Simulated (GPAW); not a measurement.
# Near-edge structure at the As K edge of zinc-blende (GaAs)₁₋ₓ(InAs)ₓ at x = 0.125

Aim: the As K edge in zinc-blende (GaAs)₁₋ₓ(InAs)ₓ at x = 0.125, one member of a composition series.

Program: GPAW 26.7.0. Level of theory: X-ray absorption from dipole matrix elements to empty bands, plane-wave PAW LDA. Results are calculated unless marked as measured.

This is a report of a sequence of runs, with most program output left out.

### 1. Starting point

The cell holds 16 atoms: 7 Ga, 8 As and 1 In. Cell: a = 8.066 Å, b = 8.066 Å, c = 8.066 Å, α = 60.0°, β = 60.0°, γ = 60.0°. 16-atom zinc-blende cell, 1 of 8 Ga sites taken by In at random, lattice constants typed for the ends and interpolated (Vegard).

### 2. Relaxation

Bond lengths around the absorber set the edge shape, so the atoms are relaxed before any spectrum.

File relax.py:

```python
import numpy as np
from ase import Atoms
from ase.parallel import parprint, paropen
from gpaw import GPAW, PW, FermiDirac, Mixer, MixerDif, setup_paths
from ase.optimize import BFGS

atoms = Atoms('GaAsGaAsInAsGaAsGaAsGaAsGaAsGaAs',
    cell=[[0, 5.703625, 5.703625],
     [5.703625, 0, 5.703625],
     [5.703625, 5.703625, 0]],
    scaled_positions=[[0.00308, 0.997305, 0.9968],
     [0.127536, 0.125219, 0.122643],
     [0.001684, 0.99903, 0.497592],
     [0.120753, 0.125826, 0.621233],
     [0.001852, 0.502488, 0.998337],
     [0.123494, 0.627129, 0.124711],
     [0.000776, 0.502, 0.502433],
     [0.125032, 0.625468, 0.627956],
     [0.501005, 0.99687, 0.998466],
     [0.626642, 0.126015, 0.127751],
     [0.501995, 0.002737, 0.501299],
     [0.625811, 0.125249, 0.626313],
     [0.49913, 0.500825, 0.997047],
     [0.626383, 0.627596, 0.127273],
     [0.49894, 0.4985, 0.501901],
     [0.625601, 0.621725, 0.620655]],
    pbc=True)
atoms.calc = GPAW(legacy_gpaw=True, mode=PW(400, force_complex_dtype=True), xc='LDA', setups={},
    kpts={'size': (3, 3, 3), 'gamma': True}, occupations=FermiDirac(0.08),
    charge=0, mixer=Mixer(0.1, 5, 50), maxiter=150,
    convergence={'density': 0.0001, 'eigenstates': 1e-6}, txt='relax.txt')
steps = []
opt = BFGS(atoms, logfile='-')
opt.attach(lambda: steps.append([atoms.get_potential_energy(), float(np.linalg.norm(atoms.get_forces(), axis=1).max())]))
done = opt.run(fmax=0.05, steps=30)
out = dict(done=bool(done), steps=steps, frac=atoms.get_scaled_positions().tolist())
import json
with paropen('out.json', 'w') as f:
    json.dump(out, f)
```

Run with:

```
OMP_NUM_THREADS=1 mpirun -n 4 gpaw python relax.py
```

Wall time 2.2 min (4 MPI ranks of Arm Neoverse V2, shared host); peak memory 0.33 GiB.

In 5 steps the energy fell by 343 meV (energies extrapolated to zero smearing) and the largest force to 0.049 eV/Å. Atom 14 (As; the text counts from 1, the script from 0) is among those that moved most, by 0.11 Å.

### 3. The field without a hole

The ground state comes first: it tells whether the system has a gap, which decides how the excited electron is treated.

File scf.py:

```python
import numpy as np
from ase import Atoms
from ase.parallel import parprint, paropen
from gpaw import GPAW, PW, FermiDirac, Mixer, MixerDif, setup_paths
from gpaw.test import gen
setup_paths.insert(0, '.')
gen('As', name='nch1s', xcname='LDA', corehole=(1, 0, 0), write_xml=True)
from gpaw.mpi import world
world.barrier()

atoms = Atoms('GaAsGaAsInAsGaAsGaAsGaAsGaAsGaAs',
    cell=[[0, 5.703625, 5.703625],
     [5.703625, 0, 5.703625],
     [5.703625, 5.703625, 0]],
    scaled_positions=[[0.0009024, 0.0005325, 0.9971883],
     [0.131025, 0.1116175, 0.1265148],
     [0.0009853, 0.0004504, 0.4965604],
     [0.1251472, 0.1258207, 0.6224609],
     [0.0004426, 0.5002859, 0.001393],
     [0.1303804, 0.6300244, 0.1302914],
     [0.0000652, 0.50074, 0.5009219],
     [0.1295756, 0.6298917, 0.6124201],
     [0.5015764, 0.9996222, 0.0011191],
     [0.6258682, 0.125566, 0.1253635],
     [0.4998924, 0.0005721, 0.5008384],
     [0.6261057, 0.1242805, 0.6257935],
     [0.5009396, 0.5008234, 0.9983206],
     [0.6117433, 0.6290266, 0.1296642],
     [0.4999655, 0.4990089, 0.5000062],
     [0.6251037, 0.6256815, 0.6235806]],
    pbc=True)
atoms.calc = calc = GPAW(legacy_gpaw=True, mode=PW(400, force_complex_dtype=True), xc='LDA', setups={1: 'nch1s'},
    kpts={'size': (3, 3, 3), 'gamma': True}, occupations=FermiDirac(0.05),
    charge=0, mixer=Mixer(0.1, 5, 50), maxiter=150,
    convergence={'density': 0.0001, 'eigenstates': 1e-6}, txt='scf.txt')
energy = atoms.get_potential_energy() + calc.get_reference_energy()
ef = calc.get_fermi_level()
out = dict(energy=energy, fermi=ef, forces=atoms.get_forces().tolist())
parprint(f'all-electron energy {energy:.4f} eV, Fermi level {ef:.4f} eV')
ev = np.array([[calc.get_eigenvalues(k, s) for k in range(len(calc.get_ibz_k_points()))] for s in range(calc.get_number_of_spins())])
out['homo'], out['lumo'], out['counts'] = ev[ev < ef].max(), ev[ev > ef].min(), sorted(set((ev < ef).sum((0, 2)).tolist()))
out['filled'] = (ev[:, 0] < ef).sum(1).tolist()
import json
with paropen('out.json', 'w') as f:
    json.dump(out, f)
```

Run with:

```
OMP_NUM_THREADS=1 mpirun -n 4 gpaw python scf.py
```

It took 37 s on 4 MPI ranks; peak memory 0.33 GiB; 2.5 min of CPU time.

The mesh shows a gap of only 0.14 eV, so the system is treated as a metal and the core electron is put at the Fermi level (neutral cell).

### 4. Reference energy of the cell

The photon energy needs a difference of total energies, so the cell and mesh of the coming hole run are first run without a hole.

Changes to scf.py since step 3:

```diff
@@ -32,3 +32,3 @@
 atoms.calc = calc = GPAW(legacy_gpaw=True, mode=PW(400, force_complex_dtype=True), xc='LDA', setups={1: 'nch1s'},
-    kpts={'size': (3, 3, 3), 'gamma': True}, occupations=FermiDirac(0.05),
+    kpts={'size': (3, 3, 3), 'gamma': True}, occupations=FermiDirac(0.1),
     charge=0, mixer=Mixer(0.1, 5, 50), maxiter=150,
```

Wall time 38 s (4 MPI ranks); peak memory 0.33 GiB.

Reference energy: -1020925.981 eV with the cores included.

### 5. Spectrum with XCH, As atom 2

The holes are 8.1 Å apart. In GPAW the data set carries the hole's charge, so charge=0 means a charged cell and charge=-1 a neutral one. The excited electron is kept in the cell, where it fills the lowest empty states and screens the hole. After the field has converged, empty bands are computed with the density fixed and the dipole matrix elements are summed.

The absorber has 3 Ga at 2.44 Å and 1 In at 2.56 Å (distorted tetrahedral).

File xas.py:

```python
import numpy as np
from ase import Atoms
from ase.parallel import parprint, paropen
from gpaw import GPAW, PW, FermiDirac, Mixer, MixerDif, setup_paths
from gpaw.test import gen
setup_paths.insert(0, '.')
gen('As', name='fch1s', xcname='LDA', corehole=(1, 0, 1), write_xml=True)
from gpaw.mpi import world
world.barrier()

atoms = Atoms('GaAsGaAsInAsGaAsGaAsGaAsGaAsGaAs',
    cell=[[0, 5.703625, 5.703625],
     [5.703625, 0, 5.703625],
     [5.703625, 5.703625, 0]],
    scaled_positions=[[0.0009024, 0.0005325, 0.9971883],
     [0.131025, 0.1116175, 0.1265148],
     [0.0009853, 0.0004504, 0.4965604],
     [0.1251472, 0.1258207, 0.6224609],
     [0.0004426, 0.5002859, 0.001393],
     [0.1303804, 0.6300244, 0.1302914],
     [0.0000652, 0.50074, 0.5009219],
     [0.1295756, 0.6298917, 0.6124201],
     [0.5015764, 0.9996222, 0.0011191],
     [0.6258682, 0.125566, 0.1253635],
     [0.4998924, 0.0005721, 0.5008384],
     [0.6261057, 0.1242805, 0.6257935],
     [0.5009396, 0.5008234, 0.9983206],
     [0.6117433, 0.6290266, 0.1296642],
     [0.4999655, 0.4990089, 0.5000062],
     [0.6251037, 0.6256815, 0.6235806]],
    pbc=True)
atoms.calc = calc = GPAW(legacy_gpaw=True, mode=PW(400, force_complex_dtype=True), xc='LDA', setups={1: 'fch1s'},
    kpts={'size': (3, 3, 3), 'gamma': True}, occupations=FermiDirac(0.1),
    charge=-1, mixer=Mixer(0.1, 5, 50), maxiter=150,
    convergence={'density': 0.0001, 'eigenstates': 1e-6}, txt='scf.txt')
energy = atoms.get_potential_energy() + calc.get_reference_energy()
ef = calc.get_fermi_level()
out = dict(energy=energy, fermi=ef, forces=atoms.get_forces().tolist())
parprint(f'all-electron energy {energy:.4f} eV, Fermi level {ef:.4f} eV')
ev = np.array([[calc.get_eigenvalues(k, s) for k in range(len(calc.get_ibz_k_points()))] for s in range(calc.get_number_of_spins())])
out['homo'], out['lumo'], out['counts'] = ev[ev < ef].max(), ev[ev > ef].min(), sorted(set((ev < ef).sum((0, 2)).tolist()))
out['filled'] = (ev[:, 0] < ef).sum(1).tolist()

from ase.units import Ha
from gpaw.xas import dipole_matrix_elements
nb = int(calc.get_number_of_electrons() / 2) + 190
top, nb = nb, nb + 8 + nb // 12
nscf = calc.fixed_density(kpts={'size': (4, 4, 4), 'gamma': True}, nbands=nb,
    convergence={'bands': top, 'eigenstates': 5e-3}, maxiter=60, txt='nscf.txt')
cell = atoms.cell.array
ops = [cell.T @ U.T @ np.linalg.inv(cell.T) for U in nscf.wfs.kd.symmetry.op_scc]
E = np.arange(-6, 30, 0.1)
fwhm = np.interp(E, [4, 25], [2.14, 3.5])
Y, X, zero, highest = 0, 0, 1e9, 1e9
for spin in range(nscf.get_number_of_spins()):
    wfs = nscf.wfs
    mine = wfs.bd.get_slice()  # this rank's bands
    A = dipole_matrix_elements(wfs.setups[1])
    eps = np.zeros((wfs.kd.nibzkpts, nb))
    d = np.zeros((3, A.shape[1], wfs.kd.nibzkpts, nb), complex)
    for kpt in wfs.kpt_u:
        if kpt.s == spin and 1 in kpt.P_ani:
            eps[kpt.k, mine] = kpt.eps_n * Ha
            d[:, :, kpt.k, mine] = (kpt.weight * wfs.nspins / 2) ** 0.5 * np.inner(A, kpt.P_ani[1])
    world.sum(eps)
    world.sum(d)
    T = np.einsum('amkn,bmkn->abkn', d, d.conj()).real
    T = sum(np.einsum('ai,ijkn,bj->abkn', R, T, R) for R in ops) / len(ops)
    empty = eps > ef
    zero, highest = min(zero, eps[empty].min()), min(highest, eps[:, top - 1].min())
    lines = [(eps, T, empty)] if spin == 0 else lines + [(eps, T, empty)]
for eps, T, empty in lines:
    f = np.einsum('aakn->akn', T).reshape(3, -1)
    x = eps.ravel() - zero
    w = np.interp(x, E, fwhm) / 2.35482
    g = np.exp(-0.5 * ((E[:, None] - x) / w) ** 2) / (w * (2 * np.pi) ** 0.5)
    Y = Y + (f * empty.ravel()) @ g.T
    X = X + (f * ~empty.ravel()) @ g.T
out.update(E=E.round(2).tolist(), xas=Y.tolist(), xes=X.tolist(), zero=zero, valid=highest - zero, nk=len(eps), nb=nb)
for i in range(0, len(E), 10):
    parprint(f'{E[i]:7.2f}', *(f'{v:10.3e}' for v in Y[:, i]))
import json
with paropen('out.json', 'w') as f:
    json.dump(out, f)
```

Run with:

```
OMP_NUM_THREADS=1 mpirun -n 4 gpaw python xas.py
```

It took 5.6 min on 4 MPI ranks; peak memory 0.75 GiB; 22 min of CPU time.

The As K spectrum, As atom 2, excited-electron core hole (neutral cell) (energy from the lowest empty level; intensity scaled to a mean of 1 over the first 20 eV):

| E (eV) | intensity |
| --- | --- |
| -2.0 | 0.02 |
| -1.4 | 0.08 |
| -0.8 | 0.26 |
| -0.2 | 0.58 |
| 0.4 | 0.94 |
| 1.0 | 1.16 |
| 1.6 | 1.22 |
| 2.2 | 1.26 |
| 2.8 | 1.40 |
| 3.4 | 1.50 |
| 4.0 | 1.45 |
| 4.6 | 1.33 |
| 5.2 | 1.27 |
| 5.8 | 1.30 |
| 6.4 | 1.30 |
| 7.0 | 1.25 |
| 7.6 | 1.17 |
| 8.2 | 1.07 |
| 8.8 | 0.95 |
| 9.4 | 0.83 |
| 10.0 | 0.76 |
| 10.6 | 0.76 |
| 11.2 | 0.79 |
| 11.8 | 0.82 |
| 12.4 | 0.82 |
| 13.0 | 0.80 |
| 13.6 | 0.77 |
| 14.2 | 0.74 |
| 14.8 | 0.74 |
| 15.4 | 0.77 |
| 16.0 | 0.81 |
| 16.6 | 0.85 |
| 17.2 | 0.85 |
| 17.8 | 0.84 |
| 18.4 | 0.82 |
| 19.0 | 0.82 |
| 19.6 | 0.84 |
| 20.2 | 0.87 |
| 20.8 | 0.89 |
| 21.4 | 0.90 |
| 22.0 | 0.91 |
| 22.6 | 0.93 |
| 23.2 | 0.96 |
| 23.8 | 0.98 |
| 24.4 | 0.98 |
| 25.0 | 0.94 |
| 25.6 | 0.88 |
| 26.2 | 0.79 |

Main maxima below 26 eV (height): 3.6 eV (1.50), 6.2 eV (1.31), 12.2 eV (0.82), 17.0 eV (0.85) and 24.0 eV (0.98). A K edge sees empty p states on the absorber.

The energy difference (zero at 11881 eV) isn't read as a photon energy: for so heavy an absorber the terms left out (the hole's spin, the functional's error) amount to tens of eV or more.

### 6. Reference energy of the cell

The absorbing element, whose data set is made anew, changes for the next run, so it gets a reference energy of its own.

Changes to scf.py since step 4:

```diff
@@ -6,3 +6,3 @@
 setup_paths.insert(0, '.')
-gen('As', name='nch1s', xcname='LDA', corehole=(1, 0, 0), write_xml=True)
+gen('Ga', name='nch1s', xcname='LDA', corehole=(1, 0, 0), write_xml=True)
 from gpaw.mpi import world
@@ -31,3 +31,3 @@
     pbc=True)
-atoms.calc = calc = GPAW(legacy_gpaw=True, mode=PW(400, force_complex_dtype=True), xc='LDA', setups={1: 'nch1s'},
+atoms.calc = calc = GPAW(legacy_gpaw=True, mode=PW(400, force_complex_dtype=True), xc='LDA', setups={0: 'nch1s'},
     kpts={'size': (3, 3, 3), 'gamma': True}, occupations=FermiDirac(0.1),
```

Run with:

```
OMP_NUM_THREADS=1 mpirun -n 4 gpaw python scf.py
```

Run time: 37 s. Hardware: 4 MPI ranks; peak memory 0.33 GiB; 2.4 min of CPU time.

Reference energy: -1020925.981 eV with the cores included.

### 7. Spectrum with XCH, Ga atom 1

The holes are 8.1 Å apart. The excited electron is kept in the cell, where it fills the lowest empty states and screens the hole. After the field has converged, empty bands are computed with the density fixed and the dipole matrix elements are summed.

The absorber has 2 As at 2.44 Å and 2 As at 2.47 Å (tetrahedral).

Changes to xas.py since step 5:

```diff
@@ -6,3 +6,3 @@
 setup_paths.insert(0, '.')
-gen('As', name='fch1s', xcname='LDA', corehole=(1, 0, 1), write_xml=True)
+gen('Ga', name='fch1s', xcname='LDA', corehole=(1, 0, 1), write_xml=True)
 from gpaw.mpi import world
@@ -31,3 +31,3 @@
     pbc=True)
-atoms.calc = calc = GPAW(legacy_gpaw=True, mode=PW(400, force_complex_dtype=True), xc='LDA', setups={1: 'fch1s'},
+atoms.calc = calc = GPAW(legacy_gpaw=True, mode=PW(400, force_complex_dtype=True), xc='LDA', setups={0: 'fch1s'},
     kpts={'size': (3, 3, 3), 'gamma': True}, occupations=FermiDirac(0.1),
@@ -52,3 +52,3 @@
 E = np.arange(-6, 30, 0.1)
-fwhm = np.interp(E, [4, 25], [2.14, 3.5])
+fwhm = np.interp(E, [4, 25], [1.82, 3.5])
 Y, X, zero, highest = 0, 0, 1e9, 1e9
@@ -57,3 +57,3 @@
     mine = wfs.bd.get_slice()  # this rank's bands
-    A = dipole_matrix_elements(wfs.setups[1])
+    A = dipole_matrix_elements(wfs.setups[0])
     eps = np.zeros((wfs.kd.nibzkpts, nb))
@@ -61,5 +61,5 @@
     for kpt in wfs.kpt_u:
-        if kpt.s == spin and 1 in kpt.P_ani:
+        if kpt.s == spin and 0 in kpt.P_ani:
             eps[kpt.k, mine] = kpt.eps_n * Ha
-            d[:, :, kpt.k, mine] = (kpt.weight * wfs.nspins / 2) ** 0.5 * np.inner(A, kpt.P_ani[1])
+            d[:, :, kpt.k, mine] = (kpt.weight * wfs.nspins / 2) ** 0.5 * np.inner(A, kpt.P_ani[0])
     world.sum(eps)
```

Run with:

```
OMP_NUM_THREADS=1 mpirun -n 4 gpaw python xas.py
```

Run time: 5.6 min. Hardware: 4 MPI ranks; peak memory 0.75 GiB.

The Ga K spectrum, Ga atom 1, excited-electron core hole (neutral cell) (energy from the lowest empty level; intensity scaled to a mean of 1 over the first 20 eV):

| E (eV) | isotropic | ε ∥ x | ε ∥ y |
| --- | --- | --- | --- |
| -2.0 | 0.00 | 0.00 | 0.00 |
| -1.5 | 0.02 | 0.02 | 0.02 |
| -1.0 | 0.07 | 0.08 | 0.06 |
| -0.5 | 0.21 | 0.23 | 0.18 |
| 0.0 | 0.45 | 0.47 | 0.39 |
| 0.5 | 0.74 | 0.77 | 0.67 |
| 1.0 | 1.01 | 1.04 | 0.94 |
| 1.5 | 1.21 | 1.23 | 1.16 |
| 2.0 | 1.39 | 1.40 | 1.36 |
| 2.5 | 1.61 | 1.61 | 1.60 |
| 3.0 | 1.81 | 1.80 | 1.82 |
| 3.5 | 1.82 | 1.80 | 1.86 |
| 4.0 | 1.63 | 1.60 | 1.68 |
| 4.5 | 1.36 | 1.34 | 1.41 |
| 5.0 | 1.15 | 1.13 | 1.19 |
| 5.5 | 1.06 | 1.04 | 1.09 |
| 6.0 | 1.02 | 1.01 | 1.05 |
| 6.5 | 0.99 | 0.97 | 1.01 |
| 7.0 | 0.93 | 0.92 | 0.95 |
| 7.5 | 0.89 | 0.88 | 0.91 |
| 8.0 | 0.88 | 0.87 | 0.90 |
| 8.5 | 0.92 | 0.91 | 0.94 |
| 9.0 | 0.99 | 0.99 | 1.00 |
| 9.5 | 1.09 | 1.09 | 1.09 |
| 10.0 | 1.19 | 1.19 | 1.19 |
| 10.5 | 1.25 | 1.25 | 1.25 |
| 11.0 | 1.26 | 1.26 | 1.25 |
| 11.5 | 1.19 | 1.19 | 1.18 |
| 12.0 | 1.07 | 1.07 | 1.05 |
| 12.5 | 0.93 | 0.94 | 0.92 |
| 13.0 | 0.81 | 0.81 | 0.80 |
| 13.5 | 0.71 | 0.71 | 0.70 |
| 14.0 | 0.64 | 0.65 | 0.64 |
| 14.5 | 0.61 | 0.61 | 0.61 |
| 15.0 | 0.61 | 0.61 | 0.62 |
| 15.5 | 0.64 | 0.64 | 0.66 |
| 16.0 | 0.69 | 0.68 | 0.71 |
| 16.5 | 0.74 | 0.73 | 0.76 |
| 17.0 | 0.76 | 0.75 | 0.78 |
| 17.5 | 0.76 | 0.75 | 0.78 |
| 18.0 | 0.74 | 0.73 | 0.75 |
| 18.5 | 0.72 | 0.72 | 0.72 |
| 19.0 | 0.71 | 0.71 | 0.71 |
| 19.5 | 0.71 | 0.71 | 0.72 |
| 20.0 | 0.72 | 0.72 | 0.73 |
| 20.5 | 0.73 | 0.73 | 0.74 |
| 21.0 | 0.74 | 0.74 | 0.73 |
| 21.5 | 0.73 | 0.74 | 0.72 |
| 22.0 | 0.73 | 0.74 | 0.70 |
| 22.5 | 0.73 | 0.74 | 0.69 |
| 23.0 | 0.72 | 0.74 | 0.68 |
| 23.5 | 0.73 | 0.75 | 0.69 |
| 24.0 | 0.73 | 0.75 | 0.70 |
| 24.5 | 0.74 | 0.76 | 0.71 |
| 25.0 | 0.75 | 0.76 | 0.73 |
| 25.5 | 0.76 | 0.77 | 0.75 |
| 26.0 | 0.77 | 0.78 | 0.76 |
| 26.5 | 0.78 | 0.78 | 0.78 |

Main maxima below 26 eV (height): 3.2 eV (1.84), 10.8 eV (1.26) and 17.2 eV (0.76). 

The energy difference (zero at 10381 eV) isn't read as a photon energy: for so heavy an absorber the terms left out (the hole's spin, the functional's error) amount to tens of eV or more.

### 8. Results

```
absorber and edge             : As K, atom 2 of the ground-state input (counted from 1)
surroundings                  : 3 Ga at 2.44 Å and 1 In at 2.56 Å (distorted tetrahedral)
highest intensity below 24 eV : 3.6 eV above the zero, height 1.50
```

What this shows: The As K edge of atom 2, with 3 Ga at 2.44 Å and 1 In at 2.56 Å (distorted tetrahedral), has its highest intensity of the first 24 eV at 3.6 eV above the zero, 1.5 times the mean level of the first 20 eV (Gaussian full width 2.14 eV up to 4 eV, rising linearly to 3.5 eV at 25 eV). The script folds with a Gaussian, whereas the core hole's own line is a Lorentzian, so the onset is too steep and the first peak too high. The cell shows no gap over 0.35 eV; the host's own band filling, the defect's levels or the functional may be the cause.

[Logs are printed without paths, hosts, clocks, repeated set-up lines and the standing remarks that a program may print on its own settings, such as how far it seeks lower states.]

[Hosts, paths, dates, database ids (printed as entryN), source tags and the programs' standing remarks are cut or masked in the printed files.]

[Lists of maxima count a maximum above −3 eV only where it reaches 4 % of the highest in the window and stands out from its surroundings by 2 % of it (1.5 % where it reaches 55 %); shoulders and weaker maxima are passed over, and of the rest the first, up to two pre-edge ones and the few strongest are named.]
